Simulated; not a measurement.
**Sensitivity of the G0W0 gap of CuCl (honeycomb monolayer)**

Aim: change settings of a G0W0 run on CuCl (honeycomb monolayer) and see what moves.

Program: an electronic-structure code. Level of theory: G0W0 on PBE, plane waves, PAW. Results are calculated unless marked as measured.

In doubt: one-shot GW on d or f shells is unsure, so the values of those runs are not to be relied on; GW ran without a cut-off Coulomb interaction for the vacuum (step 4), so the values of those runs are not to be relied on.

## (1) The structure

The cell holds 2 atoms: 1 Cu and 1 Cl. Cell: a = 3.880 Å, b = 3.880 Å, c = 23.200 Å, α = 90.0°, β = 90.0°, γ = 120.0°. Vacuum lies along c.

The structure was relaxed with PBE. The runs that relaxed it are not among those shown. The default PAW set here is soft_2. Its files were made with PBE. The Coulomb interaction is cut off across the vacuum.

## (2) The base run: 3×3×1 mesh, 186 empty bands, screening to 42 eV

Now the one-shot GW correction: screening in the RPA, then the self-energy of the levels asked for.

Contents of input.yaml:

```yaml
crystal:
  lattice:
    - [3.8798615534, 0.0, 0.0]
    - [-1.9399307767, 3.3600586684, 0.0]
    - [0.0, 0.0, 23.2]
  atoms:
    - { symbol: Cu, position: [0.3333333333, 0.6666666667, 0.5000762377] }
    - { symbol: Cl, position: [0.6666666667, 0.3333333333, 0.4999237623] }
  periodic: [true, true, false]
kpoints:
  mp_grid: { grid: [3, 3, 1] }
hamiltonian:
  xc: pbe
scf:
  occupations: { method: fixed }
gw:
  n_empty_bands: 186
  ecut_chi: 42.0
  qp_bands: [v2, c2]
  qp_kpoints: band_edges
  screening: { model: contour_deformation }
```

Launch:

```sh
$ dft run input.yaml --threads 8 --pin off --max-ram 13824MiB --backend cpu --events-out ev --progress --plain --runs-dir out
```

Numbers of over 12 decimals in the logs are rounded to 6 here.

Output:

```text
Engine: dft, aarch64-unknown-linux-gnu
Pseudopotentials: kind: paw
Pseudopotential: Cu, paw, valence charge 19, recommended cutoff 420 eV (normal), Cu.paw
Pseudopotential: Cl, paw, valence charge 7, recommended cutoff 420 eV (normal), Cl.paw
Functional definition: PBE
  parameter kappa = 0.804
  parameter beta = 0.066725
  exchange = pbe_x(kappa = kappa, mu = beta*pi^2/3)
  correlation = pbe_c(beta = beta)
Crystal: 2 atoms, lattice volume = 302.448 Å³
Basis set: ecut = 420 eV, 5981 PW (Γ)
Bands: 17, of which v1, the nominal top of the filled ones, is band 13 counted from 1 (12 counted from 0)
Symmetry: 6 space group operations
Space group: P3m1 (ITA 156), of the structure as read, at distance tolerance 6.7e-5 Å
k-points: 3 of 9 (time reversal used)
Non-local potential: Cu, projectors of the file, l = 0: 3, l = 1: 2, l = 2: 3, l = 3: 1
Non-local potential: Cl, projectors of the file, l = 0: 2, l = 1: 2, l = 2: 2
PAW form: soft (Blöchl's): semilocal exchange-correlation on the pseudo side does not see the compensation charge
PAW one-centre angular grid: Cu, 590 points (default); XC on 64 Gauss nodes
PAW one-centre angular grid: Cl, 110 points (default); XC on 64 Gauss nodes
Initial density: superposition of atomic densities (neutral atoms: chi_scale 0, normalization atom), corrected by the library's trained network
Initial wavefunctions: pseudopotential atomic-orbital guess
Functional: x = pbe(κ = 0.804, μ = 0.219515), c = pbe(β = 0.066725)
SCF iter   1: F=—  HF=-7705.296930 eV  |F-HF|=—  |Δ(HF+E_count)|=         —  Δρ=9.21e-4  dr2=2.58e-3  ethr=1.77e-3  ⟨swp⟩=5.7  Hψ=265  notcnv=0  defer=6
preconditioner: auto → none  [insulator: Δε(μ)=1.165 eV  Ē_g=9.169 eV  n_scr=12 (ndim 8)  ℏωp=9.1 eV  f_vac=0.825  ε∞_Penn≈2.0]
SCF iter   2: F=—  HF=-7705.299930 eV  |F-HF|=—  |Δ(HF+E_count)|=   3.00e-3  Δρ=1.23e-3  dr2=2.42e-3  ethr=9.92e-6  ⟨swp⟩=3.3  Hψ=152  notcnv=0  defer=6
SCF iter   3: F=—  HF=-7705.299749 eV  |F-HF|=—  |Δ(HF+E_count)|=   1.81e-4  Δρ=4.33e-4  dr2=5.12e-4  ethr=9.30e-6  ⟨swp⟩=3.7  Hψ=97  notcnv=0  defer=6
SCF iter   4: F=—  HF=-7705.299870 eV  |F-HF|=—  |Δ(HF+E_count)|=   1.22e-4  Δρ=9.65e-5  dr2=3.58e-5  ethr=1.97e-6  ⟨swp⟩=2.7  Hψ=87  notcnv=0  defer=6
SCF iter   5: F=—  HF=-7705.299942 eV  |F-HF|=—  |Δ(HF+E_count)|=   7.16e-5  Δρ=2.72e-5  dr2=2.74e-6  ethr=1.38e-7  ⟨swp⟩=3.0  Hψ=103  notcnv=0  defer=6
SCF iter   6: F=—  HF=-7705.299952 eV  |F-HF|=—  |Δ(HF+E_count)|=   1.05e-5  Δρ=9.71e-6  dr2=2.04e-7  ethr=1.05e-8  ⟨swp⟩=2.3  Hψ=84  notcnv=0  defer=6
SCF iter   7: F=-7705.299953 eV  HF=-7705.299953 eV  |F-HF|=1.34e-8  |Δ(HF+E_count)|=   9.43e-7  Δρ=1.53e-6  dr2=5.73e-9  ethr=3.85e-10  ⟨swp⟩=10.7  Hψ=271  notcnv=0
SCF 1 converged in 7 iterations: F = -7705.299953 eV  dr2 = 5.73e-9
[...]
NSCF: frozen V_eff on 3 k-points
G₀W₀ screening: q 1/3
[... further progress lines ...]
NSCF: frozen V_eff on 1 k-points
SCF converged after 7 iterations
Free energy (F): -7705.299953 eV
Harris-Foulkes:  -7705.299953 eV  (|F-HF|=1.34e-8)
Internal energy: -7705.299953 eV  (E = F + TS)
E sigma→0 (E₀):  -7705.299953 eV
Fermi energy:    -4.386672 eV
--- Per-component energies (eV) ---
  E_band       = -827.493905
  E_kinetic    = 461.845905
  E_local      = -30405.220561  (includes V_loc(G=0)·N_el)
  E_nonlocal   = 435.127574
  E_hartree    = 14694.918029
  E_xc         = -193.649074
  E_vxc        = -233.506083  (∫ρ·V_xc dr)
  E_paw        = -2336.806338  (= ΣΔE_a)
  E_vpaw       = -475.571936  (= ΣTr[D̂ρ^β])
  E_aug_tail   = 0.000367  (compensation charges beyond the density's cutoff)
  E_ewald      = 9638.484145
  E_smearing   = -0.000000  (= −TS)
  E_closure    = -0.000000  (closes the sum)
  Σ components = -7705.299953   (vs F -7705.299953, Δ=0.00e0)
--- Band table (eV) ---
  k-point 0: bands = [... 9 lower, -6.0006, -6.0006, -4.3867, -4.3867, -3.2460, -0.6416 (-0.6434°), -0.1585, 0.5733]
  k-point 1: bands = [... 9 lower, -6.0170, -5.7032, -5.6403, -5.3388, -1.1776, -0.2581 (-0.2581°), 1.0158, 1.7035]
  k-point 2: bands = [... 9 lower, -6.1523, -5.8543, -5.7620, -5.3535, 0.0345, 0.5328, 2.3678, 2.7121]
  ° read free of the cell's end (the report's vacuum.weakly_bound_levels)
--- G₀W₀: contour deformation, 7 samples at zero and on the imaginary axis and 1 off it, 9 q-points, 186 empty bands' worth ---
  eigenvalues of the whole cell's RPA ε∞ on this k-mesh (on a slab, of 1 + 4πα/V) = 1.0918, 2.8438, 2.8438; static W/v taken at q = 0 is 0.574114
  bands read: the sum over 199 bands ends inside a degenerate multiplet in 1 slot, whose members it reads at an even weight; the widest, k=0: bands 199 to 200 (counted from 1) at 1/2 each
  gw.qp_kpoints: band_edges: 3 of 3 stored k-points solved, in 2 passes; an edge of the gap read off the rows below is read off those points alone
  `?` marks the rows in doubt; gw_qp.tsv's column doubts and the gw_qp event give each row's grounds
    ik  band        ε_KS         Σx   Σc(E_QP)       V_xc       Z   E_QP_lin       E_QP  E_QP is
     0    12     -4.3867   -41.5115     6.7771   -33.7895  0.5863    -5.6767    -5.3316  root ?
     0    13     -4.3867   -41.5115     6.7771   -33.7895  0.5863    -5.6767    -5.3316  root ?
     0    14     -3.2460    -7.2131    -3.7947   -11.6476  0.6489    -2.5113    -2.6063  root
     0    15     -0.6416    -1.8552    -1.7428    -3.8580  0.7492    -0.3731    -0.3817  root
     1    12     -5.6403   -43.5727     6.5352   -34.4481  0.5708    -7.1556    -8.2296  root ?
     1    13     -5.3388   -42.1408     6.1882   -33.6177  0.5718    -6.7017    -7.6736  root ?
     1    14     -1.1776    -8.1499    -3.8041   -12.6478  0.6421    -0.3694    -0.4838  root ?
     1    15     -0.2581    -3.6714    -2.8362    -6.9688  0.6712     0.2237     0.2031  root
     2    12     -5.7620   -46.1017     7.2484   -36.4588  0.5571    -7.2226    -8.1565  root ?
     2    13     -5.3535   -43.6446     6.3301   -34.7416  0.5753    -6.8446    -7.9264  root ?
     2    14      0.0345    -3.8024    -3.5104    -7.8712  0.6547     0.6561     0.5929  root
     2    15      0.5328    -9.2268    -4.5318   -14.6473  0.6186     1.6532     1.4216  root ?
```

It took 6.3 s on 8 threads of Arm Neoverse V1, shared host; peak memory 1.2 GiB; 37 s of CPU time.

This step gave:

```yaml
bands_summed: 199
plane_waves_in_the_screening_matrix: 181
q_points_in_the_mesh: 9
g0w0_gap_on_the_mesh: 2.725 eV
k_of_the_valence_top: 0, 0, 0
k_of_the_conduction_bottom: 0, 0, 0
starting_gap_on_the_mesh: 1.141 eV
z_at_the_valence_top: 0.5863
z_at_the_conduction_bottom: 0.6489
least_direct_g0w0_gap_on_the_computed_points: 2.725 eV
```

The gap on the mesh goes from 1.14 eV to 2.73 eV, a correction of +1.58 eV. The program marks an edge row as in doubt. Between the two edge states, bare exchange in place of the xc potential would open the gap by 12.16 eV, and correlation takes back 10.57 eV.

## (3) Variant: taller cell

The cell differs from the one that the last finished run ended in (c 23.200 → 35.200 Å).

Contents of input.yaml:

```yaml
crystal:
  lattice:
    - [3.8798615534, 0.0, 0.0]
    - [-1.9399307767, 3.3600586684, 0.0]
    - [0.0, 0.0, 35.2]
  atoms:
    - { symbol: Cu, position: [0.3333333333, 0.6666666667, 0.5000502476] }
    - { symbol: Cl, position: [0.6666666667, 0.3333333333, 0.4999497524] }
  periodic: [true, true, false]
kpoints:
  mp_grid: { grid: [3, 3, 1] }
hamiltonian:
  xc: pbe
scf:
  occupations: { method: fixed }
gw:
  n_empty_bands: 283
  ecut_chi: 42.0
  qp_bands: [v2, c2]
  qp_kpoints: band_edges
  screening: { model: contour_deformation }
```

Output:

```text
[...]
Crystal: 2 atoms, lattice volume = 458.887 Å³
Basis set: ecut = 420 eV, 9045 PW (Γ)
Bands: 17, of which v1, the nominal top of the filled ones, is band 13 counted from 1 (12 counted from 0)
[... 1 set-up line as in the run before ...]
[...]
k-points: 3 of 9 (time reversal used)
[...]
SCF iter   1: F=—  HF=-7705.296313 eV  |F-HF|=—  |Δ(HF+E_count)|=         —  Δρ=7.89e-4  dr2=2.72e-3  ethr=1.77e-3  ⟨swp⟩=6.7  Hψ=269  notcnv=0  defer=6
[...]
SCF iter   7: F=-7705.299957 eV  HF=-7705.299957 eV  |F-HF|=4.62e-8  |Δ(HF+E_count)|=   1.89e-7  Δρ=1.03e-6  dr2=5.46e-9  ethr=3.85e-10  ⟨swp⟩=13.3  Hψ=265  notcnv=0
SCF 1 converged in 7 iterations: F = -7705.299957 eV  dr2 = 5.46e-9
[...]
NSCF: frozen V_eff on 3 k-points
G₀W₀ screening: q 1/3
[... further progress lines ...]
[...]
SCF converged after 7 iterations
Free energy (F): -7705.299957 eV
[...]
Internal energy: -7705.299957 eV  (E = F + TS)
E sigma→0 (E₀):  -7705.299957 eV
Fermi energy:    -4.386634 eV
[...]
--- Band table (eV) ---
  k-point 0: bands = [... 9 lower, -6.0006, -6.0006, -4.3866, -4.3866, -3.2459, -0.6435 (-0.6435°), -0.1820, 0.1737]
  k-point 1: bands = [... 9 lower, -6.0170, -5.7032, -5.6402, -5.3388, -1.1775, -0.2579 (-0.2579°), 1.0122, 1.5481]
  k-point 2: bands = [... 9 lower, -6.1523, -5.8543, -5.7620, -5.3534, 0.0346, 0.5329, 2.3679, 2.7122]
  ° read free of the cell's end (the report's vacuum.weakly_bound_levels)
[...]
0    12     -4.3866   -41.5114     6.7719   -33.7895  0.5867    -5.6899    -5.3367  root ?
     0    13     -4.3866   -41.5114     6.7719   -33.7895  0.5867    -5.6899    -5.3367  root ?
     0    14     -3.2459    -7.2132    -3.7966   -11.6477  0.6491    -2.5139    -2.6081  root
     0    15     -0.6435    -1.8363    -1.7285    -3.8204  0.7506    -0.3798    -0.3881  root
     1    12     -5.6402   -43.5727     6.5255   -34.4481  0.5712    -7.1686    -8.2393  root ?
     1    13     -5.3388   -42.1407     6.1730   -33.6177  0.5722    -6.7157    -7.6888  root ?
     1    14     -1.1775    -8.1501    -3.8057   -12.6481  0.6423    -0.3718    -0.4853  root ?
     1    15     -0.2579    -3.6714    -2.8362    -6.9685  0.6714     0.2221     0.2029  root
     2    12     -5.7620   -46.1017     7.2361   -36.4588  0.5576    -7.2385    -8.1688  root ?
     2    13     -5.3534   -43.6445     6.3209   -34.7415  0.5757    -6.8571    -7.9355  root ?
     2    14      0.0346    -3.8025    -3.5117    -7.8713  0.6548     0.6544     0.5917  root
     2    15      0.5329    -9.2268    -4.5318   -14.6473  0.6188     1.6521     1.4217  root ?
```

Run time: 17 s. Hardware: 8 threads; peak memory 2.4 GiB.

The G0W0 gap on the mesh is 2.729 eV.

Against the base:

```
        setting  base  variant
    empty bands   186      283
cell height (Å)  23.2     35.2
```

```
                                    quantity  variant   base
                    starting gap on the mesh    1.141  1.141
                        G0W0 gap on the mesh    2.729  2.725
least direct G0W0 gap on the computed points    2.729  2.725
                        Z at the valence top    0.587  0.586
                  Z at the conduction bottom    0.649  0.649
```

## (4) Variant: repeated sheets, Coulomb interaction not cut

The cell differs from the one that the last finished run ended in (c 35.200 → 12.000 Å).

Contents of input.yaml:

```yaml
crystal:
  lattice:
    - [3.8798615534, 0.0, 0.0]
    - [-1.9399307767, 3.3600586684, 0.0]
    - [0.0, 0.0, 12.0]
  atoms:
    - { symbol: Cu, position: [0.3333333333, 0.6666666667, 0.5001473929] }
    - { symbol: Cl, position: [0.6666666667, 0.3333333333, 0.4998526071] }
  periodic: [true, true, true]
kpoints:
  mp_grid: { grid: [3, 3, 1] }
hamiltonian:
  xc: pbe
scf:
  occupations: { method: fixed }
gw:
  n_empty_bands: 96
  ecut_chi: 42.0
  qp_bands: [v2, c2]
  qp_kpoints: band_edges
  screening: { model: contour_deformation }
```

Output:

```text
[...]
Crystal: 2 atoms, lattice volume = 156.439 Å³
Basis set: ecut = 420 eV, 3077 PW (Γ)
Bands: 17, of which v1, the nominal top of the filled ones, is band 13 counted from 1 (12 counted from 0)
[... 1 set-up line as in the run before ...]
[...]
k-points: 3 of 9 (time reversal used)
[...]
SCF iter   1: F=—  HF=-7705.297303 eV  |F-HF|=—  |Δ(HF+E_count)|=         —  Δρ=1.27e-3  dr2=2.59e-3  ethr=1.77e-3  ⟨swp⟩=4.7  Hψ=240  notcnv=0  defer=4
[...]
SCF iter   7: F=-7705.300024 eV  HF=-7705.300024 eV  |F-HF|=2.52e-8  |Δ(HF+E_count)|=   2.25e-7  Δρ=2.38e-6  dr2=7.59e-9  ethr=3.85e-10  ⟨swp⟩=7.0  Hψ=217  notcnv=0
SCF 1 converged in 7 iterations: F = -7705.300024 eV  dr2 = 7.59e-9
[...]
G₀W₀ screening: q 1/3
[... further progress lines ...]
[...]
SCF converged after 7 iterations
Free energy (F): -7705.300024 eV
[...]
Internal energy: -7705.300024 eV  (E = F + TS)
E sigma→0 (E₀):  -7705.300024 eV
Fermi energy:    -1.403822 eV
[...]
--- Band table (eV) ---
  k-point 0: bands = [... 9 lower, -3.0178, -3.0178, -1.4038, -1.4038, -0.2644, 2.4722, 2.6769, 4.6322]
  k-point 1: bands = [... 9 lower, -3.0342, -2.7204, -2.6574, -2.3560, 1.8030, 2.7399, 3.9017, 5.0611]
  k-point 2: bands = [... 9 lower, -3.1695, -2.8715, -2.7792, -2.3706, 3.0181, 3.5152, 5.3617, 5.6816]
[...]
valence top: of the k-points left out ik 2 came nearest to being solved in a further pass, in band 13 (counted from 1, as in the quasiparticle table): it holds the edge there only if its correction is more favourable than any solved in that band by at least 0.967 eV; those differ by 0.054 eV
    conduction bottom: of the k-points left out ik 2 came nearest to being solved in a further pass, in band 14 (counted from 1, as in the quasiparticle table): it holds the edge there only if its correction is more favourable than any solved in that band by at least 3.283 eV; those differ by 0.055 eV
[...]
0    12     -1.4038   -41.5209     6.7904   -33.7894  0.5879    -2.6554    -2.3449  root ?
     0    13     -1.4038   -41.5209     6.7904   -33.7894  0.5879    -2.6554    -2.3449  root ?
     0    14     -0.2644    -7.1947    -3.8386   -11.6324  0.6494     0.4090     0.3347  root
     0    15      2.4722    -2.2993    -2.1681    -4.7198  0.7179     2.7329     2.7246  root
     1    12     -2.6574   -43.5936     8.0918   -34.4479  0.5719    -4.1365    -3.7113  root ?
     1    13     -2.3560   -42.1505     7.5382   -33.6176  0.5733    -3.6826    -3.3507  root ?
     1    14      1.8030    -8.1187    -3.8364   -12.6089  0.6428     2.5472     2.4568  root
     1    15      2.7399    -3.7154    -2.9746    -7.1179  0.6643     3.1737     3.1679  root
```

It took 1.8 s on 8 threads; peak memory 0.53 GiB; 9.4 s of CPU time.

Against the base:

```
        setting               base  variant
    empty bands                186       96
cell height (Å)               23.2     12.0
Coulomb cut-off  across the vacuum     none
```

```
                                    quantity  variant   base
                    starting gap on the mesh    1.139  1.141
                        G0W0 gap on the mesh    2.680  2.725
least direct G0W0 gap on the computed points    2.680  2.725
                        Z at the valence top    0.588  0.586
                  Z at the conduction bottom    0.649  0.649
```

## (5) Summary of results

```json
{
 "base": "2.73 eV, 6.3 s",
 "taller cell": "2.73 eV, 17 s",
 "repeated sheets, Coulomb interaction not cut": "2.68 eV, 1.8 s"
}
```

What this shows: Taller cell: the gap moves by +0.003 eV and the time by a factor of 2.7. The variant differs from the base in empty bands and cell height together, so the change can't be laid to one of them. Repeated sheets, Coulomb interaction not cut: the gap moves by −0.05 eV and the time by a factor of 0.29; such settings are too crude to quote. The variant differs from the base in empty bands, cell height and Coulomb cut-off together, so the change can't be laid to one of them. All runs here use a coarse mesh and modest cutoffs; they test settings and are not final values. Mesh or cutoff lie under what a gap needs, so these runs test behaviour and cost; their gaps are not to be quoted. The mesh in the plane is coarse for a sheet; gap and any exciton binding can still move on denser ones. A d shell, filled or nearly so, lies near the gap. One-shot GW converges very slowly in bands there, not always from below, and on a semilocal start the gap tends to come out low; starts rich in exact exchange can overshoot instead. The program marks a band-edge row as in doubt, so the gap is less sure than its digits.

[Paths, hosts, dates, memory and timing lines, banners, echoed tables and standing remarks are left out of the program output.]

[Logs are printed without paths, hosts, clocks, repeated set-up lines and the standing remarks that a program may print on its own settings, such as how far it seeks lower states.]

[Runs of the session that timed out or met a known fault of the program may be left out.]

[Cells called generated may have been cut or substituted from an entry of the Crystallography Open Database or the Materials Project.]

[Hosts, paths, dates, database ids (printed as entryN), source tags and the programs' standing remarks are cut or masked in the printed files.]
